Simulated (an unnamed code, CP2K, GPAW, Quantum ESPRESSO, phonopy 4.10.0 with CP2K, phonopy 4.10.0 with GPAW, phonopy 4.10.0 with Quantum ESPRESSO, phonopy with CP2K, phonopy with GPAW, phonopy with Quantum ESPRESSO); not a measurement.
# CdAgBr3 (Pm-3m): zone-centre modes from displaced atoms

Aim: the zone-centre modes of CdAgBr3 (Pm-3m) from the forces on displaced atoms, in more than one program.

Main program and level: Quantum ESPRESSO 7.5; DFT LDA, scalar-relativistic, plane waves, PseudoDojo norm-conserving pseudopotentials (first level).

The structure was built from a prototype and need not be the compound's stable phase.

**1. The starting structure**

Symmetry: Pm-3m, No. 221, cubic system. The conventional cell has a = 5.645 Å, b = 5.645 Å, c = 5.645 Å, α = 90.00°, β = 90.00°, γ = 90.00°. Nearest to Ag lie 12 Br at 3.99 Å. Cd has 6 Br at 2.82 Å nearest. Nearest to Br lie 2 Cd at 2.82 Å. Farther neighbours and most contacts between anions are not listed.

**2. A first look**

A cheap run with smearing and empty bands tells whether the crystal has a gap, which sets the smearing width and the k meshes later on.

This step: DFT LDA, scalar-relativistic, plane waves, PAW; PAW set soft_1 (unnamed code).

The input, input.yaml:

```yaml
crystal:
  lattice:
    - [5.6454, 0.0, 0.0]
    - [0.0, 5.6454, 0.0]
    - [0.0, 0.0, 5.6454]
  atoms:
    - { symbol: Ag, position: [0.0, 0.0, 0.0] }
    - { symbol: Cd, position: [0.5, 0.5, 0.5] }
    - { symbol: Br, position: [0.5, 0.5, 0.0] }
    - { symbol: Br, position: [0.5, 0.0, 0.5] }
    - { symbol: Br, position: [0.0, 0.5, 0.5] }
kpoints:
  mp_grid: { grid: [4, 4, 4] }
hamiltonian:
  xc: lda
  pseudopotentials: { kind: paw, paw: { folder: soft_1 }, xc_functional: pbe }
scf:
  occupations: { method: gaussian, width: 0.1 }
output:
  forces: true
  stress: true
  eigenvalues: true
```

Launch:

```console
dft run input.yaml --threads 4 --pin off --max-ram 9216MiB --backend cpu --events-out ev --progress --plain --runs-dir out
```

Planned after this: the level's own cell, Quantum ESPRESSO LDA; forces on displaced atoms, Quantum ESPRESSO LDA (own cell); force constants by phonopy, Quantum ESPRESSO LDA (own cell); relaxing the cell, GPAW LDA; forces on displaced atoms, GPAW LDA (own cell); from forces to phonons, GPAW LDA (own cell); side by side: Quantum ESPRESSO LDA PseudoDojo 94 (own cell) and GPAW LDA 500 (own cell); displaced cells, GPAW LDA dzp; from forces to phonons, GPAW LDA dzp; side by side: Quantum ESPRESSO LDA PseudoDojo 94 (own cell) and GPAW LDA dzp; forces on displaced atoms, CP2K GFN1-xTB; from forces to phonons, CP2K GFN1-xTB; the two compared: Quantum ESPRESSO LDA PseudoDojo 94 (own cell) and CP2K GFN1-xTB; the ladder. Settings of the main run: X LDA, P PseudoDojo norm-conserving, cutoff 94 Ry, smearing width 0.002 Ry, 6×6×6 k-mesh, own relaxed cell on, 1×1×1 supercell, displacement 0.02 Å, n displaced cells 3.

Before running: what should come out for the highest and lowest optical mode, Quantum ESPRESSO LDA PseudoDojo 94 (own cell); and highest and lowest optical mode, GPAW LDA 500 (own cell)?

With Quantum ESPRESSO LDA the optical modes of CdAgBr3 at the zone centre run from 86i to 213 cm⁻¹, so the structure is a saddle point at this level. Without the LO-TO term the highest polar mode is the transverse one. In the first level's cell, CP2K GFN1-xTB misses Quantum ESPRESSO LDA PseudoDojo 94 by 11 %, and GPAW LDA dzp, the farthest, misses it by 19 % of its highest frequency (root mean square). Each in its own relaxed cell, GPAW LDA 500 misses Quantum ESPRESSO LDA PseudoDojo 94 by 0.25 % of its highest frequency (root mean square).

- highest and lowest optical mode, Quantum ESPRESSO LDA PseudoDojo 94 (own cell): 213 and -86 cm⁻¹
- highest and lowest optical mode, GPAW LDA 500 (own cell): 213 and -85 cm⁻¹
- highest and lowest optical mode, GPAW LDA dzp: 218 and -93 cm⁻¹
- highest and lowest optical mode, CP2K GFN1-xTB: 195 and -105 cm⁻¹
- highest optical zone-centre mode (no LO-TO term) (first level): 212.7 cm⁻¹

Of the further levels GPAW LDA 500 (own cell) and CP2K GFN1-xTB stand closest, 11 % apart by the same measure. Imaginary modes count as negative numbers here; near zero a small change of the force constants moves a frequency far, so these shares overstate differences in soft modes and another measure could rank the levels otherwise. Where modes are paired by rank, a crossing of modes can hide larger changes than these shares show. Every level has imaginary modes at the zone centre, so this structure is a saddle point. No LO-TO term was added to the displaced-cell results, so polar modes near Γ lack their splitting. Fitted and semiempirical models are trusted only near the systems that they were fitted to. These are harmonic frequencies at zero temperature: anharmonic shifts and linewidths and thermal expansion are left out. The unnamed code's run uses PAW files made for PBE under another functional. The structure is a hypothetical one, built on a prototype.

Measured cost of this study's runs, whether or not they are used above (CdAgBr3, 5 atoms), on shared hosts:

| program | run | level | k-mesh | cutoff | basis | supercell | hardware | wall time |
| --- | --- | --- | --- | --- | --- | --- | --- | --- |
| unnamed code | SCF | LDA | 4×4×4 | 420 eV | – | – | 4 threads of Arm Neoverse V1 | 1.4 s |

[Host names and launcher messages were left out of these logs when they were recorded.]

[Logs are printed without paths, hosts, clocks, repeated set-up lines and the standing remarks that a program may print on its own settings, such as how far it seeks lower states.]

[Hosts, paths, dates, database ids (printed as entryN), source tags and the programs' standing remarks are cut or masked in the printed files.]
